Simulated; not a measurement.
## Sc2CO2 MXene monolayer in a perpendicular field

Aim: how the Sc2CO2 MXene monolayer screens a field along its normal, and what the field does to its bands. A positive field points along +c.

Calculated with an electronic-structure code; plane-wave DFT, PBE-D3(BJ), built-in PAW (set soft_1); PAW set soft_1.

## Step 1: The structure

The cell holds 5 atoms: 2 O, 2 Sc and 1 C. Cell: a = 3.226 Å, b = 3.226 Å, c = 40.650 Å, α = 90.0°, β = 90.0°, γ = 120.0°. Vacuum lies along c.

## Step 2: Relaxation

The starting cell is a guess, so the in-plane lattice and the atoms are relaxed first, with the slab cut off from its images along the normal.

input.yaml

```yaml
crystal:
  lattice:
    - [3.22608, 0.0, 0.0]
    - [-1.61304, 2.7938672346, 0.0]
    - [0.0, 0.0, 40.6496756124]
  atoms:
    - { symbol: O, position: [0.3333333333, 0.6666666667, 0.4403479174] }
    - { symbol: Sc, position: [0.6666666667, 0.3333333333, 0.4686854766] }
    - { symbol: C, position: [0.0, 0.0, 0.5] }
    - { symbol: Sc, position: [0.3333333333, 0.6666666667, 0.5313145234] }
    - { symbol: O, position: [0.6666666667, 0.3333333333, 0.5596520826] }
  periodic: [true, true, false]
kpoints:
  mp_grid: { grid: [12, 12, 1] }
hamiltonian:
  xc: pbe
  dispersion: d3bj
  pseudopotentials: { kind: paw, paw: { folder: soft_1 } }
scf:
  occupations: { method: fermi_dirac, width: 0.05 }
  convergence: { dr2_threshold: 1.0e-09 }
relax:
  f_tol: 0.004
  max_steps: 90
  cell: {}
output:
  write_potential: true
  write_density: true
  volumetric_format: npy
```

Command:

```console
$ dft run input.yaml --threads 2 --pin off --max-ram 3072MiB --backend cpu --events-out ev --progress --plain --runs-dir out
```

Numbers of over 12 decimals in the logs are rounded to 6 here.

Log:

```text
Warning: relax.cell: scf.convergence.dr2_threshold = 1e-9 eV is looser than the 2.2674413942e-10 eV advised for a relaxation that steers and ends on the stress (1e-10 eV for each atom of the cell: 5, times the square of relax.cell.stress_2d_tol = 0.05 N/m over 14.8 Å (the atoms' height at the walk's start and 5 Å past either face), 3.367e-2 GPa, over a crystal's default 0.05). What an SCF threshold leaves in a stress goes as its square root, and in the free energy as the threshold itself, and one threshold admits the most on a small cell: [figures from the program's tests cut] Set scf.convergence.dr2_threshold to 2.2674413942e-10 eV or tighter. [rest of the remark cut]
Engine: dft, x86_64-unknown-linux-gnu
Pseudopotentials: kind: paw
Pseudopotential: O, paw, valence charge 6, recommended cutoff 420 eV (normal), soft_1/O.paw
Pseudopotential: Sc, paw, valence charge 11, recommended cutoff 420 eV (normal), soft_1/Sc.paw
Pseudopotential: C, paw, valence charge 4, recommended cutoff 420 eV (normal), soft_1/C.paw
Functional definition: PBE
  parameter kappa = 0.804
  parameter beta = 0.066725
  exchange = pbe_x(kappa = kappa, mu = beta*pi^2/3)
  correlation = pbe_c(beta = beta)
Crystal: 5 atoms, lattice volume = 366.385 Å³
Basis set: ecut = 420 eV, 7299 PW (Γ), exchange–correlation on 48×48×576 points (8 copies of the dense FFT grid, shifted against one another)
Bands: 24, of which v1, the nominal top of the filled ones, is band 19 counted from 1 (18 counted from 0)
Symmetry: 12 space group operations
Space group: P-3m1 (ITA 164), of the structure as read, at distance tolerance 7.2e-5 Å
k-points: 19 of 144
Non-local potential: O, projectors of the file, l = 0: 2, l = 1: 2, l = 2: 1
Non-local potential: Sc, projectors of the file, l = 0: 3, l = 1: 2, l = 2: 3, l = 3: 1
Non-local potential: C, projectors of the file, l = 0: 2, l = 1: 2, l = 2: 1
PAW form: soft (Blöchl's): semilocal exchange-correlation on the pseudo side does not see the compensation charge
PAW one-centre angular grid: O, 110 points (default); XC on 64 Gauss nodes
PAW one-centre angular grid: Sc, 590 points (default); XC on 64 Gauss nodes
PAW one-centre angular grid: C, 110 points (default); XC on 64 Gauss nodes
Initial density: superposition of atomic densities (neutral atoms: chi_scale 0, normalization atom)
Initial wavefunctions: pseudopotential atomic-orbital guess
Functional: x = pbe(κ = 0.804, μ = 0.219515), c = pbe(β = 0.066725)
SCF iter   1: F=—  HF=-5663.365194 eV  |F-HF|=—  |Δ(HF+E_count)|=         —  Δρ=5.09e-2  dr2=1.17e1  ethr=3.10e-3  ⟨swp⟩=10.4  Hψ=3090  notcnv=0
preconditioner: auto → LDOS  [metal: Δε(μ)=0.014 eV  Ē_g=16.476 eV  σ=0.050 eV  W_gap=0.07  n_scr=24 (ndim 8)  ℏωp=11.3 eV  f_vac=0.793  D(μ)=5.64/eV (n_scr^D=20)  β→1.0]
SCF iter   2: F=—  HF=-5660.240030 eV  |F-HF|=—  |Δ(HF+E_count)|=    3.13e0  Δρ=2.08e-2  dr2=1.05e0  ethr=3.10e-3  ⟨swp⟩=4.7  Hψ=1386  notcnv=0
SCF iter   3: F=—  HF=-5660.458623 eV  |F-HF|=—  |Δ(HF+E_count)|=   2.19e-1  Δρ=1.20e-2  dr2=7.57e-1  ethr=2.76e-3  ⟨swp⟩=3.4  Hψ=1149  notcnv=0
SCF iter   4: F=—  HF=-5660.329263 eV  |F-HF|=—  |Δ(HF+E_count)|=   1.29e-1  Δρ=5.68e-3  dr2=1.89e-1  ethr=1.99e-3  ⟨swp⟩=3.4  Hψ=1096  notcnv=0
SCF iter   5: F=—  HF=-5660.327265 eV  |F-HF|=—  |Δ(HF+E_count)|=   2.00e-3  Δρ=3.06e-3  dr2=8.80e-2  ethr=4.98e-4  ⟨swp⟩=3.6  Hψ=928  notcnv=0
SCF iter   6: F=—  HF=-5660.319761 eV  |F-HF|=—  |Δ(HF+E_count)|=   7.50e-3  Δρ=9.21e-4  dr2=6.22e-3  ethr=2.31e-4  ⟨swp⟩=3.2  Hψ=773  notcnv=0
SCF iter   7: F=—  HF=-5660.319637 eV  |F-HF|=—  |Δ(HF+E_count)|=   1.24e-4  Δρ=2.59e-4  dr2=3.72e-4  ethr=1.64e-5  ⟨swp⟩=3.2  Hψ=979  notcnv=0
SCF iter   8: F=—  HF=-5660.319659 eV  |F-HF|=—  |Δ(HF+E_count)|=   2.22e-5  Δρ=4.49e-5  dr2=6.69e-6  ethr=9.80e-7  ⟨swp⟩=3.2  Hψ=959  notcnv=0
SCF iter   9: F=—  HF=-5660.319619 eV  |F-HF|=—  |Δ(HF+E_count)|=   4.02e-5  Δρ=9.39e-6  dr2=4.09e-7  ethr=1.76e-8  ⟨swp⟩=3.5  Hψ=1083  notcnv=0
SCF iter  10: F=—  HF=-5660.319626 eV  |F-HF|=—  |Δ(HF+E_count)|=   7.61e-6  Δρ=2.39e-6  dr2=1.47e-8  ethr=1.08e-9  ⟨swp⟩=3.3  Hψ=929  notcnv=0
SCF iter  11: F=—  HF=-5660.319626 eV  |F-HF|=—  |Δ(HF+E_count)|=   7.76e-8  Δρ=6.37e-7  dr2=1.72e-9  ethr=3.88e-11  ⟨swp⟩=3.4  Hψ=1056  notcnv=0
SCF iter  12: F=-5660.319626 eV  HF=-5660.319626 eV  |F-HF|=3.13e-9  |Δ(HF+E_count)|=   1.25e-8  Δρ=1.10e-7  dr2=3.69e-11  ethr=2.63e-12  ⟨swp⟩=11.5  Hψ=3458  notcnv=0
SCF 1 converged in 12 iterations: F = -5660.319626 eV  dr2 = 3.69e-11
  greatest PAW one-centre occupation: 0.998 electrons in one spin orbital (limit 2), on the Sc atom at site 3 (counted from 0), in its partial waves of l = 0
relax step   1: F+E_penalty+E_count = -5660.31962629 eV  Δ(F+E_penalty+E_count) = +0.000e0 eV  max|allowed force component| = 4.995e0 eV/Å  Δτ_max = 0.0000 Å  P = -0.230 N/m  Ω = 366.385 Å³  fix = [c, alpha, beta]  reactions: c -0.000 N/m  (12 SCF iters, accepted)
Crystal: 5 atoms, lattice volume = 372.765 Å³
Basis set: ecut = 420 eV, 7431 PW (Γ), exchange–correlation on 48×48×576 points (8 copies of the dense FFT grid, shifted against one another)
Initial density: handed on by an earlier stage of this run
Initial wavefunctions: those handed on with the density
SCF iter   1: F=—  HF=-5662.581674 eV  |F-HF|=—  |Δ(HF+E_count)|=         —  Δρ=2.61e-2  dr2=3.69e0  ethr=3.10e-3  ⟨swp⟩=16.6  Hψ=3460  notcnv=0
preconditioner: auto → LDOS  [metal: Δε(μ)=0.090 eV  Ē_g=9.318 eV  σ=0.050 eV  W_gap=0.40  n_scr=24 (ndim 8)  ℏωp=9.0 eV  f_vac=0.802  D(μ)=2.64/eV (n_scr^D=14)  β→1.0]
SCF iter   2: F=—  HF=-5662.082840 eV  |F-HF|=—  |Δ(HF+E_count)|=   4.99e-1  Δρ=1.46e-2  dr2=5.30e-1  ethr=3.10e-3  ⟨swp⟩=3.5  Hψ=1087  notcnv=0  defer=1
SCF iter   3: F=—  HF=-5661.982367 eV  |F-HF|=—  |Δ(HF+E_count)|=   1.00e-1  Δρ=4.96e-3  dr2=1.70e-1  ethr=1.40e-3  ⟨swp⟩=2.7  Hψ=1014  notcnv=0  defer=1
SCF iter   4: F=—  HF=-5661.967461 eV  |F-HF|=—  |Δ(HF+E_count)|=   1.49e-2  Δρ=2.43e-3  dr2=3.61e-2  ethr=4.47e-4  ⟨swp⟩=2.7  Hψ=683  notcnv=0  defer=1
SCF iter   5: F=—  HF=-5661.962892 eV  |F-HF|=—  |Δ(HF+E_count)|=   4.57e-3  Δρ=5.56e-4  dr2=1.08e-3  ethr=9.51e-5  ⟨swp⟩=2.5  Hψ=811  notcnv=0
SCF iter   6: F=—  HF=-5661.963258 eV  |F-HF|=—  |Δ(HF+E_count)|=   3.66e-4  Δρ=2.41e-4  dr2=3.37e-4  ethr=2.83e-6  ⟨swp⟩=3.3  Hψ=1011  notcnv=0
SCF iter   7: F=—  HF=-5661.963240 eV  |F-HF|=—  |Δ(HF+E_count)|=   1.83e-5  Δρ=6.80e-5  dr2=2.24e-5  ethr=8.87e-7  ⟨swp⟩=2.5  Hψ=678  notcnv=0
SCF iter   8: F=—  HF=-5661.963305 eV  |F-HF|=—  |Δ(HF+E_count)|=   6.51e-5  Δρ=1.41e-5  dr2=6.63e-7  ethr=5.89e-8  ⟨swp⟩=3.3  Hψ=909  notcnv=0
[...]
SCF iter   5: F=—  HF=-5662.126514 eV  |F-HF|=—  |Δ(HF+E_count)|=   9.33e-4  Δρ=2.92e-4  dr2=5.62e-4  ethr=1.57e-5  ⟨swp⟩=2.2  Hψ=605  notcnv=0
SCF iter   6: F=—  HF=-5662.126526 eV  |F-HF|=—  |Δ(HF+E_count)|=   1.21e-5  Δρ=7.57e-5  dr2=2.24e-5  ethr=1.48e-6  ⟨swp⟩=3.5  Hψ=890  notcnv=0
SCF iter   7: F=—  HF=-5662.126557 eV  |F-HF|=—  |Δ(HF+E_count)|=   3.08e-5  Δρ=2.51e-5  dr2=2.82e-6  ethr=5.91e-8  ⟨swp⟩=3.6  Hψ=985  notcnv=0
SCF iter   8: F=—  HF=-5662.126561 eV  |F-HF|=—  |Δ(HF+E_count)|=   3.96e-6  Δρ=7.23e-6  dr2=2.18e-7  ethr=7.41e-9  ⟨swp⟩=3.2  Hψ=940  notcnv=0
SCF iter   9: F=—  HF=-5662.126561 eV  |F-HF|=—  |Δ(HF+E_count)|=   1.09e-7  Δρ=1.85e-6  dr2=1.04e-8  ethr=5.75e-10  ⟨swp⟩=2.9  Hψ=911  notcnv=0
SCF iter  10: F=-5662.126561 eV  HF=-5662.126561 eV  |F-HF|=1.69e-8  |Δ(HF+E_count)|=   2.69e-8  Δρ=3.89e-7  dr2=3.52e-10  ethr=2.63e-12  ⟨swp⟩=9.7  Hψ=3896  notcnv=0
SCF 3 converged in 10 iterations: F = -5662.126561 eV  dr2 = 3.52e-10
relax step   3: F+E_penalty+E_count = -5662.12656133 eV  Δ(F+E_penalty+E_count) = -1.633e-1 eV  max|allowed force component| = 8.650e-1 eV/Å  Δτ_max = 0.0675 Å  P = -1.869 N/m  Ω = 369.839 Å³  energy of the carried Pulay correction = -9.715e-4 eV  fix = [c, alpha, beta]  reactions: c -0.000 N/m  (10 SCF iters, accepted)
[...]
relax step   4: F+E_penalty+E_count = -5662.21678730 eV  Δ(F+E_penalty+E_count) = -9.023e-2 eV  max|allowed force component| = 1.388e-1 eV/Å  Δτ_max = 0.1091 Å  P = +0.324 N/m  Ω = 362.319 Å³  energy of the carried Pulay correction = +1.156e-3 eV  fix = [c, alpha, beta]  reactions: c +0.000 N/m  (11 SCF iters, accepted)
[...]
relax step   5: F+E_penalty+E_count = -5662.22060714 eV  Δ(F+E_penalty+E_count) = -3.820e-3 eV  max|allowed force component| = 4.464e-2 eV/Å  Δτ_max = 0.0313 Å  P = -0.005 N/m  Ω = 362.141 Å³  energy of the carried Pulay correction = +1.206e-3 eV  fix = [c, alpha, beta]  reactions: c -0.000 N/m  (10 SCF iters, accepted)
[...]
relax step   6: F+E_penalty+E_count = -5662.22046038 eV  Δ(F+E_penalty+E_count) = +1.468e-4 eV  max|allowed force component| = 2.602e-2 eV/Å  Δτ_max = 0.0075 Å  P = -0.082 N/m  Ω = 363.038 Å³  energy of the carried Pulay correction = +9.504e-4 eV  fix = [c, alpha, beta]  reactions: c -0.000 N/m  (9 SCF iters, accepted)
[...]
relax step   7: F+E_penalty+E_count = -5662.22073752 eV  Δ(F+E_penalty+E_count) = -2.771e-4 eV  max|allowed force component| = 1.011e-3 eV/Å  Δτ_max = 0.0037 Å  P = +0.012 N/m  Ω = 362.513 Å³  energy of the carried Pulay correction = +1.100e-3 eV  fix = [c, alpha, beta]  reactions: c +0.000 N/m  (8 SCF iters, accepted)
Initial wavefunctions: pseudopotential atomic-orbital guess (no wavefunctions were taken with the density)
iter 1 solved again at ethr=8.77e-8 eV; its pass at ethr=3.10e-3 eV (dr2=3.33e-5 eV) is discarded
SCF iter   1: F=—  HF=-5662.219837 eV  |F-HF|=—  |Δ(HF+E_count)|=         —  Δρ=2.14e-5  dr2=2.35e-7  ethr=8.77e-8  ⟨swp⟩=6.5  Hψ=4810  notcnv=0
preconditioner: auto → LDOS  [metal: Δε(μ)=0.057 eV  Ē_g=9.086 eV  σ=0.050 eV  W_gap=0.26  n_scr=24 (ndim 8)  ℏωp=9.1 eV  f_vac=0.801  D(μ)=3.31/eV (n_scr^D=16)  β→1.0]
SCF iter   2: F=—  HF=-5662.219824 eV  |F-HF|=—  |Δ(HF+E_count)|=   1.35e-5  Δρ=7.23e-6  dr2=1.18e-7  ethr=6.20e-10  ⟨swp⟩=3.2  Hψ=1040  notcnv=0
SCF iter   3: F=—  HF=-5662.219824 eV  |F-HF|=—  |Δ(HF+E_count)|=   3.35e-9  Δρ=1.57e-6  dr2=9.13e-9  ethr=3.10e-10  ⟨swp⟩=2.8  Hψ=846  notcnv=0
SCF iter   4: F=—  HF=-5662.219824 eV  |F-HF|=—  |Δ(HF+E_count)|=   5.00e-8  Δρ=5.32e-7  dr2=1.43e-9  ethr=2.40e-11  ⟨swp⟩=2.8  Hψ=888  notcnv=0
SCF iter   5: F=-5662.219824 eV  HF=-5662.219824 eV  |F-HF|=3.85e-9  |Δ(HF+E_count)|=   6.53e-9  Δρ=2.73e-7  dr2=5.13e-10  ethr=2.63e-12  ⟨swp⟩=14.3  Hψ=3639  notcnv=0
SCF 8 converged in 5 iterations: F = -5662.219824 eV  dr2 = 5.13e-10
relax step   8: F+E_penalty+E_count = -5662.21982397 eV  Δ(F+E_penalty+E_count) = +9.136e-4 eV  max|allowed force component| = 9.580e-4 eV/Å  Δτ_max = 0.0000 Å  P = -0.019 N/m  Ω = 362.513 Å³  fix = [c, alpha, beta]  reactions: c -0.000 N/m  stress off target by 1.88e-2 N/m on what of the cell is left free  SCF on the basis re-selected at this cell (its energy is not comparable with the rows above)  (5 SCF iters)
basis re-selected at this cell: Δ(F+E_penalty+E_count) = +9.136e-4 eV, ΔP = -0.031 N/m vs the last step (what re-selecting the basis moved, of the pressure what is left beyond the Pulay correction that the steps carried, after the strain that the cell walked since its last selection, with what the two solves' SCF thresholds leave and, on support functions, any second-order correction that the steps lacked; it is no m [...]
WARN: The output density's exchange-correlation potential varies sharply where the density is thin. Do not read a vacuum level from v_tot or v_xc, or from such a field of the output density. On a cell that repeats whose density bears no net charge and no dipole along the vacuum's axis use v_es (v_loc + v_h of the components); under efield.dipole_correction with no amplitude use v_es + v_field, which holds any externa [...]
SCF converged after 5 iterations
Free energy (F): -5662.219824 eV
Harris-Foulkes:  -5662.219824 eV  (|F-HF|=3.85e-9)
Internal energy: -5662.193954 eV  (E = F + TS)
E sigma→0 (E₀):  -5662.206889 eV
Entropy (-TS):   -0.025870 eV (-5.174 meV/atom)
Fermi energy:    -6.530252 eV
--- Per-component energies (eV) ---
  E_band       = -878.269957
  E_kinetic    = 834.311825
  E_local      = -118871.613260  (includes V_loc(G=0)·N_el)
  E_nonlocal   = 409.105047
  E_hartree    = 58818.238474
  E_xc         = -362.394338
  E_vxc        = -452.236575  (∫ρ·V_xc dr)
  E_paw        = -2403.228298  (= ΣΔE_a)
  E_vpaw       = -434.317117  (= ΣTr[D̂ρ^β])
  E_aug_tail   = 0.001687  (compensation charges beyond the density's cutoff)
  E_ewald      = 55914.267627
  E_disp       = -0.882717  (pairwise vdW)
  E_smearing   = -0.025870  (= −TS)
  E_closure    = -0.000000  (closes the sum)
  Σ components = -5662.219824   (vs F -5662.219824, Δ=0.00e0)
--- Forces (eV/Å), atoms counted from 1 ---
  atom   1  O      0.00000000    -0.00000000    -0.00095797
  atom   2  Sc    -0.00000000     0.00000000     0.00068405
  atom   3  C     -0.00000000     0.00000000     0.00000000
  atom   4  Sc     0.00000000    -0.00000000    -0.00068405
  atom   5  O      0.00000000     0.00000000     0.00095797
  max |Σ_I F_I| component: 2.78e-17 eV/Å
--- 2D stress c σ (N/m, compression-positive) ---
       -0.018770      -0.000000       0.000000
        0.000000      -0.018770       0.000000
        0.000000       0.000000      -0.000000
  P = ½ c Tr σ = -0.0188 N/m
--- Band table (eV; the first three rows and the last of 19) ---
  k-point 0: bands = [... 15 lower, -9.5687, -9.2914, -6.7933, -4.7917, -4.7917, -2.3617, -2.3617, -2.0198, ... 1 higher]
  k-point 1: bands = [... 15 lower, -9.5231, -9.2216, -6.6758, -5.2442, -4.9551, -2.3895, -2.2716, -2.1864, ... 1 higher]
  k-point 2: bands = [... 15 lower, -9.4004, -9.0503, -6.4958, -6.2121, -5.3031, -2.6647, -2.2063, -2.0631, ... 1 higher]
  k-point 18: bands = [... 15 lower, -8.8691, -8.8691, -7.6380, -7.4678, -7.4678, -2.9020, -2.0964, -2.0445, ... 1 higher]
  the weakly bound empty levels are not read free of the cell's end (no_gap_told)
--- Relaxed structure (7 steps of the walk, 7 accepted, 1 SCFs on fresh bases) ---
  F+E_penalty+E_count = -5662.21982397 eV   max|allowed force component| = 9.580e-4 eV/Å   (the final SCF, on the basis selected at the relaxed cell)
  cell:  # Å, volume = 362.5129 Å³
    - [3.208986, 0, 0]
    - [-1.604493, 2.779064, 0]
    - [0, 0, 40.6496756124]
  atoms:
    - { symbol: O, position: [0.333333, 0.666667, 0.439989] }
    - { symbol: Sc, position: [0.666667, 0.333333, 0.458679] }
    - { symbol: C, position: [0, 0, 0.500000] }
    - { symbol: Sc, position: [0.333333, 0.666667, 0.541321] }
    - { symbol: O, position: [0.666667, 0.333333, 0.560011] }
```

Run time: 45 s. Hardware: 2 threads of Intel Xeon Platinum 8375C at 2.90GHz (Ice Lake), shared host; peak memory 0.9 GiB.

Step by step:

| step | energy less that of the first step (eV) | largest force component (eV/Å) | volume (Å³) |
| --- | --- | --- | --- |
| 1 | 0.0000 | 4.9951 | 366.39 |
| 2 | -1.6437 | 1.6523 | 372.76 |
| 3 | -1.8069 | 0.8650 | 369.84 |
| 4 | -1.8972 | 0.1388 | 362.32 |
| 5 | -1.9010 | 0.0446 | 362.14 |
| 6 | -1.9008 | 0.0260 | 363.04 |
| 7 | -1.9011 | 0.0010 | 362.51 |
| 8* | -1.9002 | 0.0010 | 362.51 |

Relaxation steps marked * repeat the geometry before them on a plane-wave basis chosen anew for their cell, so energy and pressure can jump there.

The run keeps the 12 symmetry operations that it works with, so distortions that break them were not tested.

| cell as run | before | after | change |
| --- | --- | --- | --- |
| a (Å) | 3.226 | 3.209 | -0.5 % |
| b (Å) | 3.226 | 3.209 | -0.5 % |

The atoms that moved most (Å, along periodic axes as changes of fractional coordinates times the final cell, across vacuum about the mean position):

| atom | dx | dy | dz | length |
| --- | --- | --- | --- | --- |
| Sc4 | 0.000 | 0.000 | 0.407 | 0.407 |
| Sc2 | 0.000 | 0.000 | -0.407 | 0.407 |
| O5 | 0.000 | 0.000 | 0.015 | 0.015 |
| O1 | 0.000 | 0.000 | -0.015 | 0.015 |

Final coordinates:

```cif
data_structure
_symmetry_space_group_name_H-M 'P 1'
_symmetry_Int_Tables_number 1
_cell_length_a 3.2090
_cell_length_b 3.2090
_cell_length_c 40.6497
_cell_angle_alpha 90.000
_cell_angle_beta 90.000
_cell_angle_gamma 120.000
_cell_volume 362.51
loop_
_atom_site_label
_atom_site_type_symbol
_atom_site_fract_x
_atom_site_fract_y
_atom_site_fract_z
_atom_site_occupancy
O1 O 0.33333 0.66667 0.43999 1
Sc2 Sc 0.66667 0.33333 0.45868 1
C3 C 0.00000 0.00000 0.50000 1
Sc4 Sc 0.33333 0.66667 0.54132 1
O5 O 0.66667 0.33333 0.56001 1
```

Numbers from this step:

```yaml
energy_at_zero_smearing: -5662.2069 eV
```

The lattice constant a goes from 3.226 to 3.209 Å.

[end of part 1 of 2]

[Logs are printed without paths, hosts, clocks, repeated set-up lines and the standing remarks that a program may print on its own settings, such as how far it seeks lower states.]

[Hosts, paths, dates, database ids (printed as entryN), source tags and the programs' standing remarks are cut or masked in the printed files.]

[Maps of the electrostatic potential energy from the program leave out the sawtooth potential of an applied field or a dipole correction, so their vacuum need not be flat; planar profiles and work functions include it.]
